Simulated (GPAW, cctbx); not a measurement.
# Reading charge transfer from structure factors

NaVF3, Pm-3m (no. 221), a = 4.0994 Å, b = 4.0994 Å, c = 4.0994 Å, α = 90.00°, β = 90.00°, γ = 90.00°.

```csv
atom,mult.,x,y,z
V1,1,1/2,1/2,1/2
Na1,1,0,0,0
F1,3,0,1/2,1/2
```

The structure was built from the perovskite structure type, with a starting volume within about 10 % of a database entry's, and then relaxed; it need not be the stable form.

Absolute values of the static structure factors of the conventional cell from DFT (PBE, GPAW) against free spherical atoms, in electrons:

```
hkl  d (Å)  free atoms  crystal
010  4.099       18.21    18.66
011  2.899       19.41    19.28
111  2.367       10.97    11.44
020  2.050       40.99    41.52
021  1.833       12.94    13.11
121  1.674       15.84    15.87
022  1.449       32.23    32.37
122  1.367       10.56    10.62
030  1.367       10.56    10.46
031  1.296       13.58    13.52
```

**Question.** Which way does charge move, and which reflections show it best?

Project each element's phase sum on the total phase. |F| rises if density moves to atoms that scatter in phase and falls if it moves to atoms that scatter against it; the rule is for low angles, since changes of shape take over beyond. Where all elements are in phase the terms compete, and the compactness of the donor's and the acceptor's density matters too.

| hkl | V in phase | Na in phase | F in phase | change (e) | (%) |
| --- | --- | --- | --- | --- | --- |
| 010 | +1.0 | -1.0 | +1.0 | +0.45 | +2.5 |
| 011 | +1.0 | +1.0 | -1.0 | -0.13 | -0.7 |
| 111 | -1.0 | +1.0 | +3.0 | +0.47 | +4.3 |
| 020 | +1.0 | +1.0 | +3.0 | +0.53 | +1.3 |
| 021 | +1.0 | -1.0 | +1.0 | +0.17 | +1.3 |
| 121 | +1.0 | +1.0 | -1.0 | +0.03 | +0.2 |
| 022 | +1.0 | +1.0 | +3.0 | +0.14 | +0.4 |
| 122 | +1.0 | -1.0 | +1.0 | +0.07 | +0.6 |

Low-angle reflections that set elements apart and change by more than 0.05 e: 010, 011, 111 and 021. The signs fit a gain of density on F and a loss on Na, apart from 111. The best witness is 010, +2.5 %, where F enters with +1.0. The real-space density agrees: Voronoi charges V -0.01, Na +0.37, F -0.12 e. The shortest bond, V–F, has Δρ = -0.05 e/Å³ at its midpoint, a depletion. Limits: a ferromagnetic start is the only order tried, and the real ground state may be antiferromagnetic or insulating; no Hubbard U on V.

Wall times of the underlying runs (NaVF3), on shared hosts:

| program | run | level | atoms | k-mesh | cutoff | hardware | wall time |
| --- | --- | --- | --- | --- | --- | --- | --- |
| GPAW | relaxation | PBE, spin-polarised | 5 | 4×4×4 | 900 eV | 4 MPI ranks of Arm Neoverse V1 | 42 s |
| GPAW | SCF and density | PBE, spin-polarised | 5 | 5×5×5 | 550 eV | 4 MPI ranks of Arm Neoverse V1 | 13 s |
| cctbx | structure factors | – | – | – | – | 1 thread of Arm Neoverse V1 | 0.29 s |

Each time is that of one step. Some steps read the files of earlier runs, which need not all be listed here.

[Outputs are excerpts: Python notices, other lines and further rows are left out; steps that failed or that the build refused (PBEsol, TPSS) are not shown.]

[Logs are printed without paths, hosts, clocks, repeated set-up lines and the standing remarks that a program may print on its own settings, such as how far it seeks lower states.]
